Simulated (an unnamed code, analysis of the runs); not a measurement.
# linear Pd chain: one bond drawn out, part 4 of 4

Wanted: the passage from contact to tunnelling in a linear Pd chain.

unnamed code; DFT RPBE, plane waves, PAW; relaxation of a chain's period (the session's first sound run).

So far, conductance of the junction (G₀): step 4 (transmission between the leads, stretch of the bond -0.2 Å …) 2.41; step 5 (stretch of the bond 0.3 Å, k-mesh 1×1×4) 2.21; step 7 (stretch of the bond 0.7 Å, k-mesh 1×1×4) 1.42; step 8 (stretch of the bond 1.2 Å, k-mesh 1×1×4) 0.670; step 9 (stretch of the bond 1.8 Å, k-mesh 1×1×4) 0.239.

## 10. Landauer integrals

This step: Landauer integrals over the computed T(E), interpolated linearly between its energies (analysis of the runs above).

This step gave:

| Item | Value |
| --- | --- |
| conductance at 300 K, interpolated from T(E) | 0.2392 G₀ |
| thermopower at 300 K | -21.71 μV/K |
| Lorenz number over L0 | 1.008 |
| spin polarisation of the transmission | -13.51 % |

T(E) held rigid; rough near sharp steps of T(E). The conductance at 300 K by shift of the leads' level:

```
shift of the leads' level (eV)  conductance at 300 K (G₀)
                         -1.65                     0.0230
                         -1.55                     0.0253
                         -1.45                     0.0276
                         -1.40                     0.0288
                         -1.30                     0.0313
                         -1.20                     0.0341
                         -1.10                     0.0376
                         -1.05                     0.0397
                         -0.95                     0.0451
                         -0.85                     0.0541
                         -0.75                     0.0714
                         -0.65                      0.115
                         -0.60                      0.143
                         -0.50                      0.177
                         -0.40                      0.207
                         -0.30                      0.160
                         -0.20                      0.157
                         -0.15                      0.165
                         -0.05                      0.206
                          0.05                      0.277
                          0.15                      0.351
                          0.20                      0.379
                          0.30                      0.406
                          0.40                      0.393
                          0.50                      0.377
                          0.60                      0.389
                          0.65                      0.397
                          0.75                      0.415
                          0.85                      0.433
                          0.95                      0.451
                          1.05                      0.468
                          1.10                      0.477
                          1.20                      0.493
                          1.30                      0.510
                          1.40                      0.527
                          1.45                      0.536
                          1.55                      0.554
                          1.65                      0.573
```

T(E) held rigid; rough near sharp steps of T(E). Thermopower at 300 K against shift of the leads' level:

```csv
shift of the leads' level (eV),thermopower at 300 K (μV/K)
-1.65,-7.37
-1.55,-6.65
-1.45,-6.17
-1.40,-6.05
-1.30,-6.19
-1.20,-6.66
-1.10,-7.68
-1.05,-8.48
-0.95,-10.9
-0.85,-17.2
-0.75,-26.1
-0.65,-36.9
-0.60,-22.2
-0.50,-21.3
-0.40,19.2
-0.30,6.94
-0.20,-4.30
-0.15,-10.8
-0.05,-20.6
0.05,-20.3
0.15,-13.1
0.20,-8.91
0.30,-1.16
0.40,4.34
0.50,-0.336
0.60,-2.82
0.65,-3.08
0.75,-3.20
0.85,-3.08
0.95,-2.86
1.05,-2.66
1.10,-2.58
1.20,-2.48
1.30,-2.44
1.40,-2.44
1.45,-2.45
1.55,-2.46
1.65,-2.46
```

The two levels move by half the bias each and T(E) is held rigid. Table of current from the zero-bias T(E) by bias:

```csv
bias (V),current from the zero-bias T(E) (μA)
0.000,0
0.100,1.86
0.200,3.76
0.300,5.72
0.400,7.76
0.500,9.87
0.600,12.0
0.700,14.2
0.800,16.5
0.900,18.9
1.000,21.1
1.100,23.2
1.200,25.3
1.300,27.3
1.400,29.2
1.500,31.1
1.600,33.0
1.700,34.9
1.800,36.8
1.900,38.7
2.000,40.6
```

The thermopower is -21.7 μV/K. The Lorenz ratio is 1.01, where the Wiedemann-Franz law gives 1. Moving the level by up to 0.1 eV either way gives -22 to -17 μV/K.

## 11. The open system, stretch of the bond 2.5 Å, k-mesh 1×1×4

This step: DFT RPBE, plane waves, PAW; transmission of a junction in a chain (unnamed code).

The bond is now opened by 2.5 Å, the other bonds kept.

The cell differs from the one that the last finished run ended in (c 31.660 → 32.360 Å).

Contents of input.yaml:

```yaml
crystal:
  lattice:
    - [7.5, 0.0, 0.0]
    - [0.0, 7.5, 0.0]
    - [0.0, 0.0, 32.359869797]
  atoms:
    - { symbol: Pd, position: [0.5, 0.5, 0.0], spin: 0.59 }
    - { symbol: Pd, position: [0.5, 0.5, 0.076895318], spin: 0.59 }
    - { symbol: Pd, position: [0.5, 0.5, 0.153790636], spin: 0.59 }
    - { symbol: Pd, position: [0.5, 0.5, 0.230685954], spin: 0.59 }
    - { symbol: Pd, position: [0.5, 0.5, 0.307581273], spin: 0.59 }
    - { symbol: Pd, position: [0.5, 0.5, 0.384476591], spin: 0.59 }
    - { symbol: Pd, position: [0.5, 0.5, 0.538628091], spin: 0.59 }
    - { symbol: Pd, position: [0.5, 0.5, 0.615523409], spin: 0.59 }
    - { symbol: Pd, position: [0.5, 0.5, 0.692418727], spin: 0.59 }
    - { symbol: Pd, position: [0.5, 0.5, 0.769314046], spin: 0.59 }
    - { symbol: Pd, position: [0.5, 0.5, 0.846209364], spin: 0.59 }
    - { symbol: Pd, position: [0.5, 0.5, 0.923104682], spin: 0.59 }
magnetization:
  spin_polarized: true
kpoints:
  mp_grid: { grid: [1, 1, 4] }
scf:
  occupations: { method: fermi_dirac, width: 0.05 }
hamiltonian:
  xc: rpbe
output:
  transmission:
    e_range: [-2, 2]
    de: 0.035
    kmesh: [1, 1]
    reduced_basis: true
    leads: [[11, 0]]
  dos: { projected: true, e_range: [-4, 3] }
  write_potential: true
  write_density: true
  volumetric_format: npy
```

Command:

```
dft run input.yaml --threads 4 --pin off --max-ram 8192MiB --backend cpu --events-out ev --progress --plain --runs-dir out
```

Numbers of over 12 decimals in the logs are rounded to 6 here.

What it wrote:

```text
[...]
Crystal: 12 atoms, lattice volume = 1820.243 Å³
Basis set: ecut = 420 eV, 35573 PW (Γ)
Bands: 134, of which v1, the nominal top of the filled ones, is band 108 counted from 1 (107 counted from 0)
Symmetry: 16 space group operations
[...]
k-points: 3 of 4
[...]
Starting moments: Σ|m| = 7.08 μB on 12 of 12 sites
[...]
filled         : 13.2 meV over the level at which it is neutral
    channels       : 1.000000e0 up, 4.000000e0 down
[...]
junction   : crystal 0 to crystal 0, -0.55 to 29.33 Å
    transmission   : 6.286976e-2 up, 6.733827e-2 down
[...]
conductance    : 9.3639e12 S/m² at 300 K (9.4495e12 on every other energy)
[...]
resistance     : 1.0274e-1 Ω µm² beyond half of each lead's own
[key lines of the parts left out:]
SCF converged after 47 iterations
Magnetization: 8.4627 μB (112.2314 up, 103.7686 down)
Free energy (F): -83740.783440 eV
Fermi energy:    -2.594428 eV
```

Elapsed: 3 min, on 4 threads of Arm Neoverse V2, shared host; peak memory 4 GiB.

Transmission against energy, zero at the Fermi level:

```csv
energy (eV),spin up,spin down
-2.000,0.00208,0.00211
-1.895,0.00236,0.00238
-1.790,0.00270,0.00269
-1.685,0.00307,0.00302
-1.615,0.00333,0.00323
-1.510,0.00374,0.00354
-1.405,0.00414,0.00387
-1.300,0.00455,0.00423
-1.195,0.00503,0.00463
-1.090,0.00565,0.00503
-0.985,0.00671,0.00538
-0.915,0.00774,0.00558
-0.810,0.0106,0.00596
-0.705,0.0167,0.00643
-0.600,0.0609,0.00613
-0.495,0.0588,0.00640
-0.390,0.0581,0.00833
-0.285,0.0544,0.0243
-0.215,0.0534,0.0257
-0.110,0.0555,0.0367
-0.005,0.0629,0.0673
0.100,0.0738,0.125
0.205,0.0881,0.185
0.310,0.105,0.210
0.415,0.122,0.184
0.485,0.133,0.158
0.590,0.150,0.158
0.695,0.166,0.164
0.800,0.181,0.174
0.905,0.196,0.185
1.010,0.211,0.197
1.115,0.226,0.211
1.185,0.237,0.220
1.290,0.253,0.234
1.395,0.270,0.250
1.500,0.289,0.267
1.605,0.310,0.285
1.710,0.333,0.305
1.815,0.357,0.326
1.885,0.375,0.341
```

The conductance is 0.0680 G₀, with 1 spin-up and 4 spin-down channels open in the lead. The conductance is 0.28 times that of the last run that gave one. The lead's Hamiltonian steps by 40.3 meV, which the program calls too much for a lead. The largest term of the program's error estimate is 27 %.

## 12. Transmission between the leads, stretch of the bond 3.3 Å, k-mesh 1×1×4

The bond is now opened by 3.3 Å, the other bonds kept.

The cell differs from the one that the last finished run ended in (c 32.360 → 33.160 Å).

input.yaml, the sections that differ from step 11:

```yaml
crystal:
  lattice:
    - [7.5, 0.0, 0.0]
    - [0.0, 7.5, 0.0]
    - [0.0, 0.0, 33.159869797]
  atoms:
    - { symbol: Pd, position: [0.5, 0.5, 0.0], spin: 0.59 }
    - { symbol: Pd, position: [0.5, 0.5, 0.075040177], spin: 0.59 }
    - { symbol: Pd, position: [0.5, 0.5, 0.150080353], spin: 0.59 }
    - { symbol: Pd, position: [0.5, 0.5, 0.22512053], spin: 0.59 }
    - { symbol: Pd, position: [0.5, 0.5, 0.300160706], spin: 0.59 }
    - { symbol: Pd, position: [0.5, 0.5, 0.375200883], spin: 0.59 }
    - { symbol: Pd, position: [0.5, 0.5, 0.549758941], spin: 0.59 }
    - { symbol: Pd, position: [0.5, 0.5, 0.624799117], spin: 0.59 }
    - { symbol: Pd, position: [0.5, 0.5, 0.699839294], spin: 0.59 }
    - { symbol: Pd, position: [0.5, 0.5, 0.77487947], spin: 0.59 }
    - { symbol: Pd, position: [0.5, 0.5, 0.849919647], spin: 0.59 }
    - { symbol: Pd, position: [0.5, 0.5, 0.924959823], spin: 0.59 }
# magnetization, kpoints, scf, hamiltonian, output: as in step 11
```

What it wrote:

```text
[...]
Crystal: 12 atoms, lattice volume = 1865.243 Å³
Basis set: ecut = 420 eV, 36535 PW (Γ)
Bands: 134, of which v1, the nominal top of the filled ones, is band 108 counted from 1 (107 counted from 0)
Symmetry: 16 space group operations
[...]
k-points: 3 of 4
[...]
Starting moments: Σ|m| = 7.08 μB on 12 of 12 sites
[...]
filled         : 13.1 meV over the level at which it is neutral
    channels       : 1.000000e0 up, 4.000000e0 down
[...]
junction   : crystal 0 to crystal 0, -0.55 to 30.13 Å
    transmission   : 1.523962e-2 up, 1.422309e-2 down
[...]
conductance    : 2.1365e12 S/m² at 300 K (2.1578e12 on every other energy)
[...]
resistance     : 4.6375e-1 Ω µm² beyond half of each lead's own
[key lines of the parts left out:]
SCF converged after 50 iterations
Magnetization: 8.4739 μB (112.2370 up, 103.7630 down)
Free energy (F): -83740.772009 eV
Fermi energy:    -2.630436 eV
```

It took 3.1 min on 4 threads; peak memory 4.1 GiB; 12 min of CPU time.

Transmission against energy, zero at the Fermi level:

```
energy (eV)  spin up  spin down
     -2.000   2.3e-4     2.5e-4
     -1.790   3.0e-4     3.2e-4
     -1.615   3.8e-4     3.9e-4
     -1.405   4.8e-4     4.7e-4
     -1.195   5.9e-4     5.7e-4
     -0.985   7.9e-4     6.6e-4
     -0.810  0.00127     7.2e-4
     -0.600   0.0111     7.3e-4
     -0.390   0.0116    0.00117
     -0.215   0.0125    0.00474
     -0.005   0.0152     0.0142
      0.205   0.0225     0.0470
      0.415   0.0333     0.0514
      0.590   0.0436     0.0457
      0.800   0.0565     0.0525
      1.010   0.0704     0.0634
      1.185   0.0837     0.0746
      1.395    0.103     0.0912
      1.605    0.128      0.113
      1.815    0.162      0.140
```

The conductance is 0.0155 G₀, with 1 spin-up and 4 spin-down channels open in the lead. The conductance is 0.23 times that of the last run that gave one. The lead's Hamiltonian steps by 40.8 meV, which the program calls too much for a lead. The largest term of the program's error estimate is 30 %.

## 13. Transmission between the leads, stretch of the bond 4.2 Å, k-mesh 1×1×4

The bond is now opened by 4.2 Å, the other bonds kept.

The cell differs from the one that the last finished run ended in (c 33.160 → 34.060 Å).

input.yaml, the sections that differ from step 12:

```yaml
crystal:
  lattice:
    - [7.5, 0.0, 0.0]
    - [0.0, 7.5, 0.0]
    - [0.0, 0.0, 34.059869797]
  atoms:
    - { symbol: Pd, position: [0.5, 0.5, 0.0], spin: 0.59 }
    - { symbol: Pd, position: [0.5, 0.5, 0.07305731], spin: 0.59 }
    - { symbol: Pd, position: [0.5, 0.5, 0.146114621], spin: 0.59 }
    - { symbol: Pd, position: [0.5, 0.5, 0.219171931], spin: 0.59 }
    - { symbol: Pd, position: [0.5, 0.5, 0.292229242], spin: 0.59 }
    - { symbol: Pd, position: [0.5, 0.5, 0.365286552], spin: 0.59 }
    - { symbol: Pd, position: [0.5, 0.5, 0.561656137], spin: 0.59 }
    - { symbol: Pd, position: [0.5, 0.5, 0.634713448], spin: 0.59 }
    - { symbol: Pd, position: [0.5, 0.5, 0.707770758], spin: 0.59 }
    - { symbol: Pd, position: [0.5, 0.5, 0.780828069], spin: 0.59 }
    - { symbol: Pd, position: [0.5, 0.5, 0.853885379], spin: 0.59 }
    - { symbol: Pd, position: [0.5, 0.5, 0.92694269], spin: 0.59 }
# magnetization, kpoints, scf, hamiltonian, output: as in step 12
```

What it wrote:

```text
[...]
Crystal: 12 atoms, lattice volume = 1915.868 Å³
Basis set: ecut = 420 eV, 37489 PW (Γ)
Bands: 134, of which v1, the nominal top of the filled ones, is band 108 counted from 1 (107 counted from 0)
Symmetry: 16 space group operations
[...]
k-points: 3 of 4
[...]
Starting moments: Σ|m| = 7.08 μB on 12 of 12 sites
[...]
filled         : 13.2 meV over the level at which it is neutral
    channels       : 1.000000e0 up, 4.000000e0 down
[...]
junction   : crystal 0 to crystal 0, -0.55 to 31.03 Å
    transmission   : 2.696171e-3 up, 2.225218e-3 down
[...]
conductance    : 3.5817e11 S/m² at 300 K (3.6193e11 on every other energy)
[...]
resistance     : 2.7874e0 Ω µm² beyond half of each lead's own
[key lines of the parts left out:]
SCF converged after 45 iterations
Magnetization: 8.4777 μB (112.2388 up, 103.7612 down)
Free energy (F): -83740.768562 eV
Fermi energy:    -2.672256 eV
```

The job ended after 3 min (4 threads; peak memory 4.1 GiB).

Table of transmission by energy, zero at the Fermi level:

```
energy (eV)  spin up  spin down
     -2.000   2.0e-5     2.1e-5
     -1.895   2.3e-5     2.4e-5
     -1.790   2.7e-5     2.8e-5
     -1.685   3.1e-5     3.2e-5
     -1.615   3.4e-5     3.4e-5
     -1.510   3.9e-5     3.8e-5
     -1.405   4.4e-5     4.3e-5
     -1.300   4.9e-5     4.8e-5
     -1.195   5.5e-5     5.2e-5
     -1.090   6.2e-5     5.7e-5
     -0.985   7.4e-5     6.1e-5
     -0.915   8.7e-5     6.3e-5
     -0.810   1.2e-4     6.6e-5
     -0.705   2.1e-4     6.8e-5
     -0.600  0.00154     6.6e-5
     -0.495  0.00149     6.6e-5
     -0.390  0.00177     1.3e-4
     -0.285  0.00201     6.5e-4
     -0.215  0.00212     6.7e-4
     -0.110  0.00232    0.00104
     -0.005  0.00270    0.00223
      0.100  0.00330    0.00480
      0.205  0.00416    0.00806
      0.310  0.00526     0.0102
      0.415  0.00655    0.00953
      0.485  0.00749    0.00854
      0.590  0.00902    0.00888
      0.695   0.0107    0.00964
      0.800   0.0125     0.0107
      0.905   0.0144     0.0121
      1.010   0.0166     0.0137
      1.115   0.0191     0.0156
      1.185   0.0209     0.0170
      1.290   0.0241     0.0195
      1.395   0.0278     0.0223
      1.500   0.0322     0.0257
      1.605   0.0375     0.0297
      1.710   0.0440     0.0344
      1.815   0.0517     0.0400
      1.885   0.0578     0.0443
```

The conductance is 0.00260 G₀, with 1 spin-up and 4 spin-down channels open in the lead. The conductance is 0.17 times that of the last run that gave one. The lead's Hamiltonian steps by 41.0 meV, which the program calls too much for a lead. The largest term of the program's error estimate is 31 %.

## 14. Comparing the runs

Times are for 4 threads of Arm Neoverse V2, shared host. The runs compared:

| no. | stretch of the bond (Å) | conductance at 300 K (G₀) | time | memory (GiB) |
| --- | --- | --- | --- | --- |
| 1 | -0.2 | 2.409 | 2 min | 3.6 |
| 2 | 0.3 | 2.213 | 2.1 min | 3.7 |
| 3 | 0.7 | 1.417 | 2 min | 3.7 |
| 4 | 1.2 | 0.6702 | 2.1 min | 3.7 |
| 5 | 1.8 | 0.2390 | 2.2 min | 3.9 |
| 6 | 2.5 | 0.06798 | 3 min | 4.0 |
| 7 | 3.3 | 0.01551 | 3.1 min | 4.1 |
| 8 | 4.2 | 0.002600 | 3 min | 4.1 |

The runs together, line spin up. The transmission, spin up by energy, zero at the Fermi level:

| energy (eV) | -0.2 | 0.3 | 1.2 | 1.8 | 3.3 | 4.2 |
| --- | --- | --- | --- | --- | --- | --- |
| -2.000 | 2.63 | 1.87 | 0.106 | 0.0162 | 2.3e-4 | 2.0e-5 |
| -1.790 | 2.72 | 2.04 | 0.130 | 0.0206 | 3.0e-4 | 2.7e-5 |
| -1.615 | 2.77 | 2.18 | 0.154 | 0.0250 | 3.8e-4 | 3.4e-5 |
| -1.405 | 2.80 | 2.29 | 0.181 | 0.0305 | 4.8e-4 | 4.4e-5 |
| -1.195 | 4.72 | 2.72 | 0.213 | 0.0365 | 5.9e-4 | 5.5e-5 |
| -1.090 | 4.82 | 3.09 | 0.239 | 0.0410 | 6.6e-4 | 6.2e-5 |
| -0.985 | 4.75 | 3.46 | 0.280 | 0.0484 | 7.9e-4 | 7.4e-5 |
| -0.845 | 3.56 | 4.63 | 0.375 | 0.0668 | 0.00112 | 1.1e-4 |
| -0.810 | 3.42 | 4.14 | 0.418 | 0.0751 | 0.00127 | 1.2e-4 |
| -0.775 | 3.75 | 3.47 | 0.531 | 0.0895 | 0.00151 | 1.4e-4 |
| -0.600 | 3.43 | 3.33 | 0.960 | 0.274 | 0.0111 | 0.00154 |
| -0.495 | 3.73 | 3.54 | 1.06 | 0.282 | 0.0106 | 0.00149 |
| -0.390 | 3.87 | 3.64 | 0.946 | 0.253 | 0.0116 | 0.00177 |
| -0.320 | 3.90 | 3.56 | 0.749 | 0.215 | 0.0120 | 0.00194 |
| -0.215 | 3.78 | 3.03 | 0.518 | 0.182 | 0.0125 | 0.00212 |
| -0.005 | 0.988 | 0.961 | 0.487 | 0.203 | 0.0152 | 0.00270 |
| 0.205 | 0.987 | 0.975 | 0.593 | 0.269 | 0.0225 | 0.00416 |
| 0.415 | 0.992 | 0.982 | 0.666 | 0.339 | 0.0333 | 0.00655 |
| 0.590 | 0.996 | 0.987 | 0.706 | 0.388 | 0.0436 | 0.00902 |
| 0.800 | 0.999 | 0.990 | 0.743 | 0.436 | 0.0565 | 0.0125 |
| 1.010 | 1.000 | 0.993 | 0.774 | 0.476 | 0.0704 | 0.0166 |
| 1.185 | 1.000 | 0.995 | 0.797 | 0.508 | 0.0837 | 0.0209 |
| 1.395 | 1.000 | 0.996 | 0.822 | 0.545 | 0.103 | 0.0278 |
| 1.605 | 1 | 0.997 | 0.846 | 0.585 | 0.128 | 0.0375 |
| 1.815 | 1.000 | 0.998 | 0.869 | 0.629 | 0.162 | 0.0517 |

## 15. Fit

This step: exponential fit of the tunnelling conductance (analysis of the runs above).

A straight line through the logarithm tests for exponential decay.

The conductance of the junction by stretch of one bond:

| stretch of one bond (Å) | conductance of the junction (G₀) |
| --- | --- |
| 1.800 | 0.239 |
| 2.500 | 0.0680 |
| 3.300 | 0.0155 |
| 4.200 | 0.00260 |

Least-squares line through the logarithm of the conductance of the junction (ln values against stretch of one bond). The fit:

```csv
slope,intercept,r.m.s. residual,points
-1.882,1.994,0.03934,4
```

By hand, from the two widest gaps: β = ln(0.0155 / 0.00260) / 0.9 Å = 1.98 per Å. With G ∝ exp(−2κd), κ = 0.992 Å⁻¹, and a flat barrier of ħ²κ²/2m = 3.81 eV·Å² × κ² = 3.75 eV would give it.

## 16. The same system on other settings

This step: DFT RPBE, plane waves, PAW; transmission of a junction in a chain; changed: output.transmission.e_range = [-80, 80], output.transmission.de = 5, scf.max_iter = 50 (unnamed code).

The input of the transmission run (1.2 Å) is made doubtful on purpose.

Contents of input.yaml:

```yaml
crystal:
  lattice:
    - [7.5, 0.0, 0.0]
    - [0.0, 7.5, 0.0]
    - [0.0, 0.0, 31.059869797]
  atoms:
    - { symbol: Pd, position: [0.5, 0.5, 0.0], spin: 0.59 }
    - { symbol: Pd, position: [0.5, 0.5, 0.080113745], spin: 0.59 }
    - { symbol: Pd, position: [0.5, 0.5, 0.16022749], spin: 0.59 }
    - { symbol: Pd, position: [0.5, 0.5, 0.240341234], spin: 0.59 }
    - { symbol: Pd, position: [0.5, 0.5, 0.320454979], spin: 0.59 }
    - { symbol: Pd, position: [0.5, 0.5, 0.400568724], spin: 0.59 }
    - { symbol: Pd, position: [0.5, 0.5, 0.519317531], spin: 0.59 }
    - { symbol: Pd, position: [0.5, 0.5, 0.599431276], spin: 0.59 }
    - { symbol: Pd, position: [0.5, 0.5, 0.679545021], spin: 0.59 }
    - { symbol: Pd, position: [0.5, 0.5, 0.759658766], spin: 0.59 }
    - { symbol: Pd, position: [0.5, 0.5, 0.83977251], spin: 0.59 }
    - { symbol: Pd, position: [0.5, 0.5, 0.919886255], spin: 0.59 }
magnetization:
  spin_polarized: true
kpoints:
  mp_grid: { grid: [1, 1, 4] }
scf:
  occupations: { method: fermi_dirac, width: 0.05 }
  max_iter: 50
hamiltonian:
  xc: rpbe
output:
  transmission:
    e_range: [-80, 80]
    de: 5
    kmesh: [1, 1]
    reduced_basis: true
    leads: [[11, 0]]
  dos: { projected: true, e_range: [-4, 3] }
  write_potential: true
  write_density: true
  volumetric_format: npy
```

What it wrote:

```text
Error: inconsistent input (output.transmission.e_range, basis.ecutwfc): energies over 52 eV from the Fermi level are not served at this cutoff: ask for nearer ones, or raise it
```

The job ended after 0.09 s (4 threads; peak memory 0.07 GiB).

The program refused the input before any cycle.

The program's message: “Error: inconsistent input (output.transmission.e_range, basis.ecutwfc): energies over 52 eV from the Fermi level are not served at this cutoff: ask for nearer ones, or raise it”

The change that led to it: output.transmission.e_range = [-80, 80] and output.transmission.de = 5.

## 17. What came out

```
conductance, bond stretched by -0.2 Å      : 2.41 G₀
conductance, bond stretched by 0.3 Å       : 2.21 G₀
conductance, bond stretched by 0.7 Å       : 1.42 G₀
conductance, bond stretched by 1.2 Å       : 0.670 G₀
conductance, bond stretched by 1.8 Å       : 0.239 G₀
conductance, bond stretched by 2.5 Å       : 0.0680 G₀
conductance, bond stretched by 3.3 Å       : 0.0155 G₀
conductance, bond stretched by 4.2 Å       : 0.00260 G₀
mean slope of −ln G over the 4 widest gaps : 1.88 per Å, one decade in 1.22 Å
```

What this shows: The conductance falls from 2.41 G₀ to 0.00260 G₀ as the bond goes from -0.2 to 4.2 Å of stretch. If the last points tunnel through a flat barrier, the slope of 1.88 per Å, fitted over the 4 widest gaps, answers to an apparent barrier of 3.4 eV; this is no work function, since the chain's confinement and orbital character enter. The other bonds were kept at the relaxed length, so the jump to contact of a real chain is absent. Transport is coherent and elastic here: the atoms are frozen, so scattering by vibrations plays no part. No search over magnetic orders was made; another may lie lower. In 5 runs the program finds the step of the lead's Hamiltonian too large, so longer leads may change the transmission. One term of the program's error estimate for a conductance, of a junction or of the perfect wire, reaches 31 % in this session. For the perfect chain only parallel moments were started; its antiparallel and spiral orders were not tested. The lead's cell of one atom keeps the chain straight and evenly spaced; a zigzag or dimerised form may lie lower.

[Logs are printed without paths, hosts, clocks, repeated set-up lines and the standing remarks that a program may print on its own settings, such as how far it seeks lower states.]

[Hosts, paths, dates, database ids (printed as entryN), source tags and the programs' standing remarks are cut or masked in the printed files.]
